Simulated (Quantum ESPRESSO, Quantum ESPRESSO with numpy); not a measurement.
# InGaP2 (invented, CuAu-ordered zincblende type): band edges, effective masses and transport, part 8 of 8

Aim: where do the bands of InGaP2 (invented, CuAu-ordered zincblende type) have their extrema, how heavy are electrons and holes, and what Seebeck coefficient follows?

Quantum ESPRESSO 7.5; DFT PBE, scalar-relativistic, plane waves, GBRV ultrasoft pseudopotentials.

So far. Step 6 (Bands along a path): The path shows a direct gap of 0.80 eV (valence top at Γ, conduction bottom at Γ). Step 9 (Curvature at the band edges): The refined gap is 0.801 eV, within a few meV of the value on the ground-state mesh.

## Step 10: Transport from the interpolated bands

The bands are interpolated by star functions and summed on a fine mesh. With rigid bands and one relaxation time τ, the Seebeck coefficient is free of τ and the conductivities scale with it.

This step: DFT PBE, scalar-relativistic, plane waves, GBRV ultrasoft pseudopotentials (Quantum ESPRESSO with numpy post-processing).

Numbers from this step:

```yaml
hole_density_of_states_mass_at_300_k: 1.01 m_e, all valleys
electron_density_of_states_mass_at_300_k: 0.0836 m_e, all valleys; rough where light
gap_used: 0.8012 eV
```

Rigid bands, constant relaxation time; rows that the mesh does not resolve are left out; y agrees with x. Transport, by row, the first 40 of 42 rows:

```
T (K)  doping (cm^-3, + holes)  mu - E_VBM (eV)  S x (uV/K)  S z (uV/K)  sigma/tau x (1/(Ω m s))  sigma/tau z (1/(Ω m s))  kappa_e/tau x (W/(m K s))  kappa_e/tau z (W/(m K s))  S² sigma/tau x (W/(m K² s))  S² sigma/tau z (W/(m K² s))  R_H, B along z (cm³/C)  Lorenz number (1e-8 V²/K²)  conductivity mass (m_e)  minority/majority carriers  mean S with tau ~ 1/DOS (uV/K)
  300                 -1.00e21            1.612       -29.9         -26                  9.51e19                  6.82e19                    7.13e14                    5.08e14                      8.48e10                      4.62e10                -0.00353                        2.49                    0.327                    2.10e-29                             5.5
  300                 -3.00e20            1.394       -40.3       -34.6                  3.54e19                  2.74e19                    2.60e14                    2.00e14                      5.75e10                      3.28e10                 -0.0153                        2.44                    0.258                    3.30e-25                            -3.5
  300                 -1.00e20            1.249       -49.4       -46.8                  1.50e19                  1.26e19                    1.11e14                    9.02e13                      3.66e10                      2.76e10                  -0.056                        2.44                    0.198                    2.60e-22                             8.3
  300                  1.00e17           0.1433         699       673.1                  5.52e15                  5.67e15                    3.35e10                    3.32e10                       2.69e9                       2.57e9                    48.9                           2                    0.506                    5.40e-11                           632.9
  300                  1.00e18           0.0834       500.8       475.1                  5.52e16                  5.66e16                    3.36e11                    3.32e11                      1.39e10                      1.28e10                    4.86                           2                    0.506                    5.30e-13                           434.7
  300                  3.00e18           0.0542       406.6       381.3                  1.66e17                  1.69e17                    1.01e12                    1.00e12                      2.75e10                      2.46e10                     1.6                        2.02                    0.506                    5.70e-14                           340.4
  300                  1.00e19           0.0205       304.7       280.9                  5.58e17                  5.55e17                    3.45e12                    3.39e12                      5.18e10                      4.38e10                   0.462                        2.05                    0.506                    4.70e-15                           238.4
  300                  3.00e19          -0.0152       216.1       196.2                  1.70e18                  1.60e18                    1.08e13                    1.05e13                      7.92e10                      6.15e10                   0.139                        2.15                    0.508                    3.90e-16                           149.5
  300                  1.00e20          -0.0682       135.2       126.9                  5.64e18                  4.78e18                    3.84e13                    3.57e13                      1.03e11                      7.70e10                  0.0325                        2.34                    0.527                    1.50e-17                            71.3
  300                  3.00e20          -0.1403        87.5        95.1                  1.61e19                  1.33e19                    1.14e14                    1.02e14                      1.23e11                      1.21e11                 0.00889                        2.42                    0.558                    3.10e-19                            39.5
  300                  1.00e21          -0.2677        46.5        50.9                  5.03e19                  4.84e19                    3.53e14                    3.30e14                      1.09e11                      1.25e11                 0.00354                        2.32                    0.568                    6.70e-22                            28.3
  600                 -1.00e21            1.596       -62.1       -56.3                  9.38e19                  6.69e19                    1.45e15                    1.02e15                      3.62e11                      2.12e11                -0.00355                        2.57                    0.332                    3.20e-15                             5.2
  600                 -3.00e20            1.378       -77.6       -71.7                  3.48e19                  2.67e19                    5.31e14                    4.04e14                      2.09e11                      1.37e11                 -0.0154                        2.54                    0.264                    7.10e-13                             0.6
  600                 -1.00e20            1.226       -94.8       -87.5                  1.45e19                  1.19e19                    2.36e14                    1.88e14                      1.30e11                      9.12e10                 -0.0567                         2.7                    0.207                    4.00e-11                            32.9
  600                 -3.00e19            1.082         -98       -95.5                  5.84e18                  4.98e18                    1.03e14                    8.40e13                      5.61e10                      4.54e10                  -0.212                        2.89                    0.152                     2.20e-9                              11
  600                 -3.00e18           0.8482      -192.6      -192.6                  8.31e17                  7.09e17                    1.08e13                    9.09e12                      3.08e10                      2.63e10                   -2.13                        2.15                    0.107                     2.00e-6                          -132.6
  600                 -1.00e18            0.776      -276.2      -276.6                  2.89e17                  2.46e17                    3.54e12                    2.98e12                      2.20e10                      1.88e10                   -6.39                        2.04                    0.103                     2.40e-5                          -214.3
  600                 -1.00e17           0.6496      -468.1      -468.8                  2.96e16                  2.51e16                    3.82e11                    3.22e11                       6.48e9                       5.52e9                   -63.6                        2.15                    0.101                      0.0028                          -406.9
  600                  1.00e17           0.3457       782.4         779                  5.55e15                  5.00e15                    2.30e11                    2.05e11                       3.40e9                       3.03e9                    29.1                        6.88                    0.527                      0.0029                            77.2
  600                  1.00e18           0.2266       611.2       606.4                  5.45e16                  4.91e16                    7.16e11                    7.12e11                      2.04e10                      1.80e10                    3.53                        2.26                    0.535                     2.90e-5                           517.1
  600                  3.00e18           0.1694       517.1       512.4                  1.63e17                  1.47e17                    2.11e12                    2.10e12                      4.37e10                      3.86e10                    1.18                        2.22                    0.535                     3.10e-6                           432.4
  600                  1.00e19           0.1058       414.4       410.5                  5.45e17                  4.88e17                    7.01e12                    6.97e12                      9.35e10                      8.22e10                   0.349                        2.22                    0.536                     2.80e-7                           331.1
  600                  3.00e19            0.045       322.7       320.7                  1.63e18                  1.45e18                    2.11e13                    2.08e13                      1.70e11                      1.49e11                   0.113                        2.23                    0.538                     2.80e-8                           240.4
  600                  1.00e20          -0.0299       228.7       231.7                  5.39e18                  4.71e18                    7.02e13                    6.73e13                      2.82e11                      2.53e11                  0.0319                        2.24                    0.546                     2.00e-9                           150.6
  600                  3.00e20          -0.1166       155.4       164.2                  1.57e19                  1.39e19                    2.06e14                    1.88e14                      3.80e11                      3.74e11                  0.0102                        2.21                     0.56                    1.20e-10                            91.5
  600                  1.00e21          -0.2571        90.6        94.1                  4.95e19                  4.71e19                    6.67e14                    6.02e14                      4.06e11                      4.17e11                 0.00353                        2.21                    0.579                    2.50e-12                            53.4
  900                 -1.00e21            1.571       -92.3       -85.1                  9.16e19                  6.50e19                    2.11e15                    1.50e15                      7.80e11                      4.70e11                 -0.0036                        2.56                    0.341                    2.70e-10                             4.3
  900                 -3.00e20             1.35      -116.4      -107.4                  3.37e19                  2.57e19                    8.20e14                    6.11e14                      4.57e11                      2.96e11                 -0.0156                        2.69                    0.272                     1.50e-8                            12.5
  900                 -1.00e20            1.189      -139.9      -129.9                  1.38e19                  1.12e19                    3.67e14                    2.83e14                      2.70e11                      1.88e11                 -0.0574                        2.92                    0.218                     3.70e-7                            25.7
  900                 -3.00e19            1.034      -159.8        -153                  5.32e18                  4.46e18                    1.53e14                    1.20e14                      1.36e11                      1.04e11                  -0.216                        3.13                    0.168                     9.20e-6                           -24.2
  900                 -1.00e19           0.9051      -198.8      -194.8                  2.13e18                  1.80e18                    5.73e13                    4.57e13                      8.41e10                      6.83e10                  -0.667                        2.94                     0.14                     1.40e-4                           -92.7
  900                 -3.00e18           0.7868      -274.6      -271.7                  7.06e17                  5.98e17                    1.81e13                    1.46e13                      5.32e10                      4.42e10                   -2.22                        2.81                    0.126                      0.0022                          -180.7
  900                 -1.00e18           0.6944      -353.3      -350.5                  2.49e17                  2.11e17                    7.90e12                    6.55e12                      3.10e10                      2.59e10                   -6.47                        3.51                    0.122                       0.021                          -268.4
  900                 -1.00e17           0.5682      -354.5      -344.6                  5.77e16                  4.93e16                    1.01e13                    8.91e12                       7.25e9                       5.85e9                   -25.2                        19.6                        -                        0.53                          -397.4
  900                  1.00e17           0.5183      -155.4      -136.1                  3.86e16                  3.33e16                    1.40e13                    1.24e13                       9.31e8                       6.17e8                     -29                        40.6                        -                        0.53                          -444.2
  900                  1.00e18            0.396       546.6       556.5                  5.93e16                  5.31e16                    9.72e12                    8.38e12                      1.77e10                      1.64e10                -2.83e-4                          18                    0.504                       0.023                          -381.7
  900                  3.00e18           0.3121       568.2       572.2                  1.59e17                  1.44e17                    6.19e12                    5.50e12                      5.15e10                      4.70e10                    0.96                         4.3                     0.55                      0.0026                            90.8
  900                  1.00e19            0.218       480.2       483.6                  5.24e17                  4.72e17                    1.08e13                    9.98e12                      1.21e11                      1.10e11                    0.33                        2.31                    0.556                     2.30e-4                           345.9
  900                  3.00e19           0.1302       388.4       392.1                  1.57e18                  1.41e18                    2.98e13                    2.76e13                      2.36e11                      2.17e11                    0.11                        2.13                    0.558                     2.50e-5                           299.3
  900                  1.00e20           0.0281       289.6       294.5                  5.18e18                  4.66e18                    9.78e13                    8.92e13                      4.35e11                      4.04e11                  0.0327                         2.1                    0.562                     2.00e-6                           209.5
```

Mean of the diagonal. Seebeck coefficient against p-type doping:

```
p-type doping (cm^-3)  300 K (μV/K)  600 K (μV/K)  900 K (μV/K)
               1.0e17           690           781          -149
               1.0e18           492           610           550
               3.0e18           398           516           570
               1.0e19           297           413           481
               3.0e19           210           322           390
               1.0e20           132           230           291
               3.0e20            90           158           208
               1.0e21            48          91.8           129
```

The density of states has structure finer than the step of the table below, so its rows give means over 0.1 eV, whole bins alone (the curve runs from -1.5 to 2.3 eV). Peaks (eV: height): -1.16: 2.8, -0.84: 2.77.

Table of density of states by energy, zero at the valence-band maximum; means over each step:

```
energy (eV)  density of states (states/eV/cell)
       -1.4                                2.51
       -1.3                                2.58
       -1.2                                2.61
       -1.1                                2.29
       -1.0                                2.02
       -0.9                                2.30
       -0.8                                2.55
       -0.7                                1.85
       -0.6                                1.35
       -0.5                                1.12
       -0.4                               0.909
       -0.3                               0.707
       -0.2                               0.514
       -0.1                               0.244
        0.0                              0.0445
        0.1                                   0
        0.2                                   0
        0.3                                   0
        0.4                                   0
        0.5                                   0
        0.6                                   0
        0.7                                   0
        0.8                             0.00100
        0.9                             0.00580
        1.0                             0.00920
        1.1                              0.0166
        1.2                              0.0554
        1.3                               0.113
        1.4                               0.187
        1.5                               0.284
        1.6                               0.420
        1.7                               0.746
        1.8                                1.13
        1.9                                1.45
        2.0                                1.66
        2.1                                1.87
        2.2                                2.13
```

The hot, lightly doped rows show conduction by both carriers. Its onset is set by the gap, which a semilocal level does not get right.

Settings: bands on 14×14×10 points, 1383 star functions (5 a point), sums on 81×81×55; no shift of the gap.

The thermal density-of-states mass of electrons, 0.084 mₑ, differs from 0.070 mₑ from the curvature and the valley count: the sum on the mesh is rough for so light a band.

## Step 11: Results

| Property | Result |
| --- | --- |
| gap | 0.801 eV, direct |
| valence-band maximum | Γ |
| conduction-band minimum | Γ |
| electron masses (mₑ) | 0.0655, 0.0655, 0.0807 |
| hole masses along [100], from the top branch down (mₑ) | 2.77, 0.057 |
| hole masses along [001], from the top branch down (mₑ) | 0.433, 0.433 |
| Seebeck coefficient at 300 K, p-type 1e19 cm⁻³ (x, y, z) | 305, 305, 281 µV/K |

InGaP2 (invented, CuAu-ordered zincblende type) has a direct gap of 0.80 eV at this level, from Γ to Γ, with conductivity masses of 0.070 mₑ (from the curvature) for electrons and 0.51 mₑ (thermal average) for holes. It turns non-parabolic quickly (1.3 per eV), so the mass rises with filling. The valence top is 2-fold degenerate, so holes have several branches whose masses depend on direction. At 1e20 cm⁻³ and 300 K the power factor over τ is larger for holes, by a factor of 2.8; equal relaxation times are assumed, which favours heavy bands. At low doping and high temperature, carriers excited across this gap cut the Seebeck coefficient and raise the Lorenz number. Between 1e17 and 1e18 cm⁻³ the Seebeck coefficient of holes falls by 198 µV/K, the (k/e) ln 10 = 198 µV/K a decade of a non-degenerate gas. Semilocal functionals usually give gaps that are too small, and light masses that are too light along with them. Spin–orbit coupling is left out, which can shift and split bands of the heavier elements. The structure was built on a prototype and is not known to exist; its stability against other structures was not tested.

Measured cost of this study's runs, whether or not they are used above (Quantum ESPRESSO's pw.x, PBE, InGaP2, 4 atoms, cutoff 45 Ry), all on 4 MPI ranks of Arm Neoverse V1, shared host:

| run | k-mesh | dense mesh | runs | wall time |
| --- | --- | --- | --- | --- |
| SCF | 4×4×4 | – | 1 | 16 s |
| cell relaxation | 6×6×4 | – | 1 | 2.8 min |
| SCF | 6×6×4 | – | 1 | 33 s |
| states at fixed density | 14×14×10 | 14×14×10 | 1 | 99 s |
| bands at fixed density | – | – | 4 | 9 to 92 s each |

Each time is that of one step. Some steps read the files of earlier runs, which need not all be listed here.

[Launcher and loader lines and one remark on files are left out of these logs.]

[Logs are printed without paths, hosts, clocks, repeated set-up lines and the standing remarks that a program may print on its own settings, such as how far it seeks lower states.]

[Hosts, paths, dates, database ids (printed as entryN), source tags and the programs' standing remarks are cut or masked in the printed files.]
